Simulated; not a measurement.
# Simulated STM of 1T-SiSSe on Al(111), part 2 of 3

What would an STM show on 1T-SiSSe on Al(111) at several biases?

Plane-wave DFT, PBE-D3(BJ), built-in PAW (the session's first sound run).

So far, work function, upper face (eV): step 2 (relaxation) 4.81.

### Step 3. Band densities for the images

This step: plane-wave DFT, PBE-D3(BJ), built-in PAW; Tersoff-Hamann images.

In the Tersoff-Hamann model the current follows the density of the states between the Fermi level and the bias, at the tip's place. That density is a faint tail, so the mesh is dense, empty bands are added and converged tightly, and narrow windows give the spectrum.

Contents of input.yaml:

```yaml
crystal:
  lattice:
    - [5.8976329998, 0.0, 0.0]
    - [-2.9488164999, 5.1075, 0.0]
    - [0.0, 0.0, 28.9384491683]
  atoms:
    - { symbol: Al, position: [0.0, 0.0, 0.2937268667] }
    - { symbol: Al, position: [0.0, 0.5, 0.2937268667] }
    - { symbol: Al, position: [0.5, 0.0, 0.2937268667] }
    - { symbol: Al, position: [0.5, 0.5, 0.2937268667] }
    - { symbol: Al, position: [0.3333333333, 0.1666666667, 0.3745283145] }
    - { symbol: Al, position: [0.3333333333, 0.6666666667, 0.3745283145] }
    - { symbol: Al, position: [0.8333333333, 0.1666666667, 0.3745283145] }
    - { symbol: Al, position: [0.8333333333, 0.6666666667, 0.3745283145] }
    - { symbol: Al, position: [0.1653646389, 0.3312324071, 0.4513677405] }
    - { symbol: Al, position: [0.1666666667, 0.8333333333, 0.4520389732] }
    - { symbol: Al, position: [0.6687675929, 0.3341322319, 0.4513677405] }
    - { symbol: Al, position: [0.6658677681, 0.8346353611, 0.4513677405] }
    - { symbol: Al, position: [8.76902e-05, -0.0010220739, 0.5301343636] }
    - { symbol: Al, position: [0.0010220739, 0.5011097642, 0.5301343636] }
    - { symbol: Al, position: [0.4988902358, -8.76902e-05, 0.5301343636] }
    - { symbol: Al, position: [0.5, 0.5, 0.5300605885] }
    - { symbol: Se, position: [0.5, 0.5, 0.6177133263] }
    - { symbol: Se, position: [0.8333333333, 0.1666666667, 0.6150023272] }
    - { symbol: Se, position: [0.1666666667, 0.8333333333, 0.6154273405] }
    - { symbol: Si, position: [0.4996119067, 0.1631286247, 0.6686537631] }
    - { symbol: Si, position: [0.8368713753, 0.836483282, 0.6686537631] }
    - { symbol: Si, position: [0.163516718, 0.5003880933, 0.6686537631] }
    - { symbol: S, position: [0.4999670807, 0.830273239, 0.7123085126] }
    - { symbol: S, position: [0.8303061583, 0.5000329193, 0.7123085126] }
    - { symbol: S, position: [0.169726761, 0.1696938417, 0.7123085126] }
kpoints:
  mp_grid: { grid: [12, 12, 1] }
hamiltonian:
  xc: pbe
  dispersion: d3bj
scf:
  occupations: { method: fermi_dirac, width: 0.05 }
  convergence: { dr2_threshold: 1.0e-09 }
  n_extra_bands: 46
efield:
  axis: 3
  dipole_correction: true
  ramp_position: 0.97
  ramp_width: 0.06
output:
  band_densities:
    - { e_range: [-0.05, 0] }
    - { e_range: [-0.4, 0] }
    - { e_range: [-1.2, 0] }
    - { e_range: [0, 0.05] }
    - { e_range: [0, 0.4] }
    - { e_range: [0, 1.2] }
    - { e_range: [-2.0, -1.8] }
    - { e_range: [-1.8, -1.6] }
    - { e_range: [-1.6, -1.4] }
    - { e_range: [-1.4, -1.2] }
    - { e_range: [-1.2, -1.0] }
    - { e_range: [-1.0, -0.8] }
    - { e_range: [-0.8, -0.6] }
    - { e_range: [-0.6, -0.4] }
    - { e_range: [-0.4, -0.2] }
    - { e_range: [-0.2, 0.0] }
    - { e_range: [0.0, 0.2] }
    - { e_range: [0.2, 0.4] }
    - { e_range: [0.4, 0.6] }
    - { e_range: [0.6, 0.8] }
    - { e_range: [0.8, 1.0] }
    - { e_range: [1.0, 1.2] }
    - { e_range: [1.2, 1.4] }
    - { e_range: [1.4, 1.6] }
    - { e_range: [1.6, 1.8] }
    - { e_range: [1.8, 2.0] }
  band_residual_tolerance: 0.0001
  dos: { projected: true, e_range: [-5, 4] }
  write_potential: true
  write_density: true
  volumetric_format: npy
```

Started as:

```console
dft run input.yaml --threads 4 --pin off --max-ram 6144MiB --backend cpu --events-out ev --progress --plain --runs-dir out
```

Numbers of over 12 decimals in the logs are rounded to 6 here.

The program printed:

```text
[...]
Crystal: 25 atoms, lattice volume = 871.689 Å³
Basis set: ecut = 420 eV, 16849 PW (Γ)
Bands: 109, of which v1, the nominal top of the filled ones, is band 63 counted from 1 (62 counted from 0)
Symmetry: 3 space group operations
[...]
k-points: 26 of 144 (time reversal used)
[...]
SCF iter   1: F=—  HF=-29629.007550 eV  |F-HF|=—  |Δ(HF+E_count)|=         —  Δρ=2.06e-3  dr2=1.20e0  ethr=1.77e-3  p=-0.167 e·Å  D=-3.47e-2 V/Å  ΔV_dip=1.00 eV  dr2_dipole=6.03e-1  V_vac-E_F(+/−)=4.93/3.93 eV  ⟨swp⟩=7.8  Hψ=14938  notcnv=0  defer=656
[...]
SCF iter   9: F=-29628.980563 eV  HF=-29628.980563 eV  |F-HF|=5.38e-10  |Δ(HF+E_count)|=   5.16e-9  Δρ=2.16e-7  dr2=9.50e-10  ethr=1.00e-12  p=-0.114 e·Å  D=-2.37e-2 V/Å  ΔV_dip=0.69 eV  dr2_dipole=2.60e-10  V_vac-E_F(+/−)=4.79/4.10 eV  ⟨swp⟩=26.3  Hψ=21908  notcnv=0
SCF 1 converged in 9 iterations: F = -29628.980563 eV  dr2 = 9.50e-10
[...]
SCF converged after 9 iterations
Free energy (F): -29628.980563 eV
[...]
Internal energy: -29628.917368 eV  (E = F + TS)
E sigma→0 (E₀):  -29628.948965 eV
Entropy (-TS):   -0.063195 eV (-2.528 meV/atom)
Fermi energy:    2.020929 eV
Dipole field:    D = -0.023750 V/Å  (p = -0.114410 e·Å, saw-weighted, corrected)
Work function:   Φ+ = 4.7852 eV   Φ− = 4.0980 eV
[...]
--- Band table (eV; the first three rows and the last of 26) ---
  k-point 0: bands = [... 59 lower, 0.4810, 0.7966, 0.7966, 1.6602, 1.6602, 2.2572, 2.2572, 2.5544, ... 42 higher]
  k-point 1: bands = [... 59 lower, 0.6265, 0.7909, 0.8340, 1.4677, 1.5588, 2.1135, 2.2691, 2.6699, ... 42 higher]
  k-point 2: bands = [... 59 lower, 0.7260, 0.8573, 1.1882, 1.2981, 1.6805, 1.9911, 2.3866, 2.7112, ... 42 higher]
  k-point 25: bands = [... 59 lower, 1.2602, 1.5831, 1.6866, 1.8399, 2.1452, 2.2888, 2.4340, 3.7135, ... 42 higher]
--- Band densities, each state counted as filled ---
  window                                       electrons  max residual (eV)  cut levels
  e_range: [-0.05, 0]                           0.166667             2.5e-6           0
  e_range: [-0.4, 0]                            3.416667             2.5e-6           0
  e_range: [-1.2, 0]                           10.527778             2.5e-6           0
  e_range: [0, 0.05]                            0.333333             7.2e-6           0
  e_range: [0, 0.4]                             3.333333             4.5e-5           0
  e_range: [0, 1.2]                            11.388889             4.5e-5           0
  e_range: [-2, -1.8]                           2.097222             3.3e-6           0
  e_range: [-1.8, -1.6]                         1.833333             2.9e-6           0
  e_range: [-1.6, -1.4]                         1.763889             2.9e-6           0
  e_range: [-1.4, -1.2]                         1.944444             2.9e-6           0
  e_range: [-1.2, -1]                           1.875000             1.8e-6           0
  e_range: [-1, -0.8]                           2.097222             2.0e-6           0
  e_range: [-0.8, -0.6]                         1.611111             2.0e-6           0
  e_range: [-0.6, -0.4]                         1.527778             2.0e-6           0
  e_range: [-0.4, -0.2]                         1.888889             1.9e-6           0
  e_range: [-0.2, 0]                            1.527778             2.5e-6           0
  e_range: [0, 0.2]                             2.069444             4.1e-5           0
  e_range: [0.2, 0.4]                           1.263889             4.5e-5           0
  e_range: [0.4, 0.6]                           1.875000             4.4e-5           0
  e_range: [0.6, 0.8]                           2.111111             3.3e-5           0
  e_range: [0.8, 1]                             2.083333             3.2e-5           0
  e_range: [1, 1.2]                             1.986111             2.9e-5           0
  e_range: [1.2, 1.4]                           2.333333             3.3e-5           0
  e_range: [1.4, 1.6]                           2.583333             3.3e-5           0
  e_range: [1.6, 1.8]                           2.347222             3.5e-5           0
  e_range: [1.8, 2]                             1.902778             3.3e-5           0
```

Wall time 56 s (4 threads of Intel Xeon Platinum 8559C (Emerald Rapids), shared host); peak memory 4.1 GiB; 3.6 min of CPU time.

The column dr2 measures how far the density is from self-consistency, as an energy; F and HF (Harris–Foulkes) agree once it is small.

This step gave:

| Quantity | Value |
| --- | --- |
| energy at zero smearing | -29628.9490 eV |
| work function, upper face | 4.785 eV |
| work function, lower face | 4.098 eV |
| dipole along the normal | -0.1144 e·Å |
| decay constant at -0.05 V | 1.495 Å⁻¹ |
| decay constant at -0.4 V | 1.422 Å⁻¹ |
| decay constant at -1.2 V | 1.389 Å⁻¹ |
| decay constant at +0.05 V | 1.405 Å⁻¹ |
| decay constant at +0.4 V | 1.404 Å⁻¹ |
| decay constant at +1.2 V | 1.111 Å⁻¹ |
| step between the vacuum levels | 0.6873 eV |

Tip height over the top atom over a1 and a2. Constant current at the density 7.284e-06 e/Å^3, sample bias +0.4 V.

Values in Å, 12 rows by 16 columns, each cell a mean:
```
3.02 3.06 3.08 3.09 3.08 3.07 3.05 3.04 3.03 3.02 3.01 2.98 2.94 2.92 2.93 2.96
3.04 3.08 3.09 3.10 3.09 3.08 3.06 3.05 3.03 3.01 2.98 2.95 2.90 2.89 2.92 2.98
3.06 3.09 3.09 3.09 3.07 3.06 3.05 3.04 3.02 3.00 2.97 2.93 2.90 2.92 2.96 3.01
3.08 3.08 3.06 3.04 3.01 3.01 3.01 3.01 3.01 2.99 2.97 2.95 2.95 2.98 3.02 3.05
3.05 3.03 3.00 2.96 2.95 2.96 2.98 3.00 3.00 2.99 2.98 2.98 3.00 3.02 3.04 3.06
3.01 2.97 2.92 2.90 2.92 2.95 2.98 2.99 3.00 3.00 3.00 3.01 3.02 3.03 3.04 3.04
2.96 2.92 2.90 2.90 2.94 2.97 2.99 3.00 2.99 2.99 2.99 3.00 3.01 3.02 3.02 3.01
2.95 2.93 2.93 2.95 2.98 3.00 3.00 2.98 2.96 2.95 2.95 2.97 2.99 3.01 3.00 2.98
2.97 2.97 2.99 3.00 3.01 3.01 2.99 2.95 2.91 2.91 2.92 2.95 2.98 2.99 2.99 2.98
3.00 3.01 3.03 3.03 3.03 3.01 2.97 2.92 2.89 2.90 2.93 2.96 2.99 2.99 2.99 2.99
3.01 3.03 3.05 3.05 3.04 3.01 2.97 2.94 2.93 2.95 2.97 2.99 2.99 2.99 2.99 2.99
3.01 3.04 3.06 3.07 3.06 3.03 3.01 2.99 2.99 3.00 3.00 3.00 2.98 2.97 2.96 2.98
```
Columns: a1 from 0 to 0.95; rows upwards: a2 from 0 to 0.95.

Tip height over the top atom over a1 and a2. Constant current at the density 4.910e-05 e/Å^3, sample bias +1.2 V.

Ten even steps from '_' (2.965 Å) to '@' (3.021 Å):
```
++**%%%%%%##******####%%%%@@%%##++------
==**%%%%%%%%%%%%%%%%%%%%%%%%**==::....::
++**%%%%%%%%%%%%%%%%%%%%%%**++::____..--
**##%%%%%%%%%%@@%%%%%%####++--..____::==
%%%%%%%%##%%%%%%%%%%%%##**==::....::==**
%%%%%%********########**==--::::--++**%%
%%%%**++====++********==------==**##%%@@
%%**==--::::--==++++==------++**##%%%%%%
##++::..__..::------::::--++**##%%%%%%%%
**--..____..::----::::::==**##%%%%%%%%##
++--..__..::------::::--==**####%%%%%%##
++--::::--========------==**##%%%%%%%%##
**++==++++******++------==++**%%@@@@%%##
####****######**++--::::--++**%%@@@@@@%%
%%%%%%%%##%%##**==::....::==##%%@@@@@@@@
@@@@%%%%%%%%##**--..____::++##@@@@@@@@@@
@@%%%%%%%%%%##++::____..--**%%@@@@@@@@@@
%%%%%%%%%%%%**==::....--++##@@@@@@@@@@%%
####%%%%@@%%**==--::--++##%%@@@@@@%%####
**##%%%%%%%%**++==++**##%%@@@@%%##**++++
```
Columns: a1 from 0 to 0.95; rows upwards: a2 from 0 to 0.95.

Tip height over the top atom over a1 and a2. Constant current at the density 2.261e-05 e/Å^3, sample bias -1.2 V.

Values in Å, 12 rows by 16 columns, each cell a mean:
```
2.91 2.95 2.96 2.96 2.94 2.94 2.97 3.01 3.05 3.07 3.05 3.01 2.93 2.86 2.83 2.86
2.91 2.93 2.94 2.94 2.95 2.99 3.04 3.09 3.11 3.10 3.06 3.00 2.90 2.84 2.83 2.86
2.96 2.95 2.94 2.94 2.98 3.03 3.09 3.12 3.13 3.10 3.04 2.97 2.91 2.89 2.91 2.94
3.00 2.96 2.93 2.92 2.97 3.03 3.08 3.10 3.09 3.06 3.02 2.99 2.99 3.02 3.03 3.04
3.00 2.93 2.88 2.88 2.94 3.00 3.04 3.06 3.05 3.04 3.03 3.05 3.08 3.10 3.10 3.07
2.95 2.87 2.82 2.85 2.93 2.99 3.02 3.04 3.04 3.04 3.06 3.10 3.12 3.13 3.10 3.05
2.89 2.84 2.86 2.91 2.99 3.03 3.04 3.04 3.03 3.04 3.07 3.10 3.11 3.09 3.05 2.98
2.89 2.91 2.96 3.02 3.07 3.08 3.07 3.04 3.01 3.00 3.02 3.04 3.05 3.03 2.98 2.93
2.95 3.00 3.06 3.10 3.12 3.10 3.06 2.99 2.94 2.93 2.94 2.96 2.97 2.96 2.93 2.92
3.01 3.06 3.11 3.13 3.11 3.06 2.99 2.90 2.84 2.84 2.87 2.91 2.92 2.92 2.92 2.95
3.01 3.06 3.09 3.09 3.06 2.99 2.91 2.85 2.83 2.87 2.90 2.93 2.93 2.92 2.92 2.95
2.97 3.02 3.04 3.03 2.98 2.93 2.89 2.89 2.93 2.96 2.98 2.98 2.94 2.91 2.89 2.92
```
Columns: a1 from 0 to 0.95; rows upwards: a2 from 0 to 0.95.

Tip height over the top atom over a1 and a2. Constant current at the density 3.500e-07 e/Å^3, sample bias -1.2 V.

Ten even steps from '_' (4.42 Å) to '@' (4.56 Å):
```
::--==++++====----==++******++--::____..
::--============++**##%%##**++--..______
::==========++**##%%@@@@%%**==::______..
==========++**##%%@@@@@@%%**==::......--
++++======++**##%%@@@@@@%%**==------====
**++========**##%%@@@@@@%%**++++++++****
**==--::--==++##%%@@@@@@%%##############
++--::....--++##%%@@@@@@%%%%%%%%%%%%%%##
==::____..--++##%%@@@@@@@@@@@@@@@@@@%%**
--..____..--++##%%@@@@@@@@@@@@@@@@@@##++
::______::==**%%@@@@@@@@@@@@@@@@@@%%**==
..__..::==**%%@@@@@@%%%%%%%%%%%%##**++--
::::--==**%%@@@@@@%%##************++==--
----++**%%@@@@@@%%##++======++++++==----
==++**%%@@@@@@%%##++--::::----======----
++**##@@@@@@%%##++--..__..::----========
++**%%@@@@%%##++--..______::----========
++**##%%%%##**==..______..----====----==
==++**####**==--..__..::--======--------
--==++****++==::::::--==++++++==--::..::
```
Columns: a1 from 0 to 0.95; rows upwards: a2 from 0 to 0.95.

Density over a1 and a2. Constant height 4.5 Å over the top atom, sample bias -0.05 V.

Ten even steps from '_' (0.15 × 1e-8 e/Å³) to '@' (1.07 × 1e-8 e/Å³):
```
..::----====----::..____________________
::--==========--::..________________....
----==++++==--::::....................::
--====++====--::::....::::::::::::::::--
--========----::::::----======----------
----==------------==++++++++++==--------
::--------------==++**####****==----::::
::::::::::----==**##%%%%%%##**==--::::::
........::--==**##%%@@@@%%##++==::......
____....::--++**%%@@@@@@%%**++--....____
______..::==++##%%@@@@%%##++--::..______
______..::==++##%%%%%%##++==::..________
______..::==++**####**++==::..__________
______..::--++++****++==::..____________
______..::--========--::..______________
______....::--------::..________________
______....::------::..__________________
______..::::----::....__________________
____..::::------::..____________________
__..::::--------::..____________________
```
Columns: a1 from 0 to 0.95; rows upwards: a2 from 0 to 0.95.

The local density of states 4 A over the top atom by energy, zero at the Fermi level; values in e/(Å³ eV):

```csv
energy (eV),mean over the cell,over S (atom 23),over Si (atom 20),over Se (atom 17)
-1.90,1.9e-6,2.4e-6,1.7e-6,1.5e-6
-1.70,2.2e-6,2.6e-6,1.9e-6,2.0e-6
-1.50,2.9e-6,3.4e-6,2.6e-6,2.8e-6
-1.30,2.3e-6,2.7e-6,2.1e-6,2.2e-6
-1.10,2.1e-6,2.7e-6,1.8e-6,2.2e-6
-0.90,1.6e-6,2.0e-6,1.3e-6,1.9e-6
-0.70,8.6e-7,1.1e-6,5.9e-7,1.0e-6
-0.50,6.8e-7,6.9e-7,6.3e-7,6.7e-7
-0.30,9.2e-7,1.2e-6,6.5e-7,1.1e-6
-0.10,8.5e-7,9.6e-7,6.2e-7,1.1e-6
-0.03,3.7e-7,2.5e-7,2.9e-7,9.4e-7
0.03,8.2e-7,1.1e-6,4.2e-7,1.9e-6
0.10,1.2e-6,1.2e-6,8.3e-7,1.3e-6
0.30,9.3e-7,9.0e-7,9.2e-7,9.8e-7
0.50,1.3e-6,9.7e-7,1.2e-6,1.6e-6
0.70,6.4e-6,6.2e-6,6.5e-6,6.3e-6
0.90,7.6e-6,7.6e-6,7.7e-6,7.5e-6
1.10,7.9e-6,8.0e-6,7.8e-6,8.0e-6
1.30,6.8e-6,6.6e-6,7.2e-6,6.4e-6
1.50,6.8e-6,7.0e-6,6.9e-6,5.5e-6
1.70,6.3e-6,6.6e-6,6.7e-6,5.9e-6
1.90,1.6e-5,1.6e-5,1.7e-5,1.5e-5
```

States from 0 to 0.05 eV. Planar mean of the window's density against height over the top atom:

```csv
height over the top atom (Å),planar mean of the window's density (e/Å³)
1.50,5.7e-5
1.75,2.8e-5
2.00,1.3e-5
2.25,6.4e-6
2.50,3.1e-6
2.75,1.5e-6
3.00,7.2e-7
3.25,3.5e-7
3.50,1.7e-7
3.75,8.3e-8
4.00,4.1e-8
4.25,2.0e-8
4.50,1.0e-8
4.75,5.1e-9
5.00,2.6e-9
5.25,1.3e-9
5.50,6.9e-10
5.75,3.6e-10
6.00,1.9e-10
6.25,9.9e-11
6.50,5.3e-11
6.75,3.0e-11
```

Projected DOS per atom over height of the atomic layer and energy from the Fermi level. Layers: Al4 Al4 Al4 Al4 Se3 Si3 S3 from below.

Ten even steps from '_' (0.06 states/eV) to '@' (1.20 states/eV), each cell a mean:
```
--------..##::
======--..##..
--------__--__
==--::==__..__
--::::--__..__
==------..::..
==------..::..
==------..--..
::::::::__....
--::::::__..__
--::::--______
--::::--..____
--------==__..
--::::::++__..
::::::::##__--
::::::::**__==
--::::::%%__@@
::::::::==..@@
::::::::++..%%
::::::::::::**
........----##
::::::::==--++
```
Columns: height of the atomic layer (Å) from 8.5 to 20.6 (not evenly spaced); rows upwards: energy from the Fermi level (eV) from -4.97 to 3.92.

Band density in the ca plane at fractional y = 0.500, with atoms of Al and Se and Si and S within 0.2 Å of it.

Values in units of 1e-4 Å⁻³, 9 rows by 16 columns, each cell a mean:
```
 3.5  1.9  2.1  1.5  2.7  5.1  2.8  0.9  1.5  3.2  4.2  0.5  0.0  0.0  0.0  0.0
 4.1  4.1  4.0  1.8  5.6  5.3  1.4  0.8  0.7  3.9  2.3  0.6  0.0  0.0  0.0  0.0
 4.1  6.9  7.0  2.5  8.9  5.8  1.2  2.6  1.2  2.1  6.0  0.9  0.1  0.0  0.0  0.0
 2.8  6.6  8.4  2.4  9.2  5.9  3.9  5.4  3.3  1.1  2.5  0.7  0.1  0.0  0.0  0.0
 2.0  6.0  8.0  2.0  5.7  4.0  5.0 -1.3  4.6  1.1  1.7  0.6  0.1  0.0  0.0  0.0
 3.6  7.1  8.1  2.4  9.4  5.6  3.0  4.6  3.1  1.1  1.6  0.6  0.1  0.0  0.0  0.0
 5.7  6.9  5.5  2.5  4.8  2.4  0.8  0.9  3.8  2.0  0.8  0.3  0.0  0.0  0.0  0.0
 6.2  4.2  3.0  2.7  2.1  1.3  1.0  1.0  4.7  2.0  0.3  0.2  0.0  0.0  0.0  0.0
 4.2  2.0  1.9  2.3  1.7  3.0  2.5  1.1  6.9  2.4  1.1  0.3  0.0  0.0  0.0  0.0
```
Columns run along c (16.0 Å, from fractional 0.37 to 0.92 of the cell), rows up along a (5.9 Å). Atoms in or near the plane, at fractional coordinates: Al at (0.53, 0.00), Al at (0.53, 0.50), Se at (0.62, 0.50), Si at (0.67, 0.16), S at (0.71, 0.83).

[end of part 2 of 3]

[Logs are printed without paths, hosts, clocks, repeated set-up lines and the standing remarks that a program may print on its own settings, such as how far it seeks lower states.]

[Hosts, paths, dates, database ids (printed as entryN), source tags and the programs' standing remarks are cut or masked in the printed files.]
